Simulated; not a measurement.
# Calculated records

```cif
data_ws2
_symmetry_space_group_name_H-M 'P 1'
_symmetry_Int_Tables_number 1
_cell_length_a 3.1570
_cell_length_b 3.1570
_cell_length_c 26.8227
_cell_angle_alpha 90.000
_cell_angle_beta 90.000
_cell_angle_gamma 120.000
_cell_volume 231.52
loop_
_atom_site_label
_atom_site_type_symbol
_atom_site_fract_x
_atom_site_fract_y
_atom_site_fract_z
_atom_site_occupancy
S1 S 0.33333 0.66667 0.31690 1
W2 W 0.00000 0.00000 0.37567 1
S3 S 0.33333 0.66667 0.43440 1
S4 S 0.33333 0.66667 0.56560 1
W5 W 0.00000 0.00000 0.62433 1
S6 S 0.33333 0.66667 0.68310 1
_calc_subject 'Simulated STM of 2H-WS2, 2 layers, AA'
_calc_method 'plane-wave DFT, PBE-D3(BJ), built-in PAW; Tersoff-Hamann images (and 4 further levels or steps)'
_calc_program 'unnamed code'
_calc_settings_of_one_run 'cutoff 420 eV, 24×24×1 k-mesh, smearing width 0.05 eV, surface 2H-WS2, 2 layers, AA, biases (-0.8, -2, -3, 0.8, 2, 3) V, heights (2.5, 4) Å'
_calc_cost '7 runs, 3.3 min in all on 4 threads of Arm Neoverse V2, shared host (the runs of this entry)'
_calc_notes 'The program’s warnings: xc potential rough in thin density. Spin-orbit coupling is left out, which matters for the bands of elements this heavy.'
_calc_filled_states_sample_bias_minus_2_v_setpoint_the_mean_density_at_2p5_a 'corrugation 0.52 Å, highest over S'
_calc_filled_states_sample_bias_minus_2_v_setpoint_the_mean_density_at_4_a 'corrugation 0.092 Å, highest over S'
_calc_filled_states_sample_bias_minus_3_v_setpoint_the_mean_density_at_2p5_a 'corrugation 0.64 Å, highest over S'
_calc_filled_states_sample_bias_minus_3_v_setpoint_the_mean_density_at_4_a 'corrugation 0.14 Å, highest over S'
_calc_empty_states_sample_bias_plus_2_v_setpoint_the_mean_density_at_2p5_a 'corrugation 0.084 Å, highest over S'
_calc_empty_states_sample_bias_plus_2_v_setpoint_the_mean_density_at_4_a 'corrugation 0.0063 Å, too flat to name a site'
_calc_empty_states_sample_bias_plus_3_v_setpoint_the_mean_density_at_2p5_a 'corrugation 0.10 Å, highest 1.8 Å off the nearest upper atom (S)'
_calc_empty_states_sample_bias_plus_3_v_setpoint_the_mean_density_at_4_a 'corrugation 0.017 Å, highest 1.8 Å off the nearest upper atom (S)'
```

[Logs are printed without paths, hosts, clocks, repeated set-up lines and the standing remarks that a program may print on its own settings, such as how far it seeks lower states.]

[Hosts, paths, dates, database ids (printed as entryN), source tags and the programs' standing remarks are cut or masked in the printed files.]
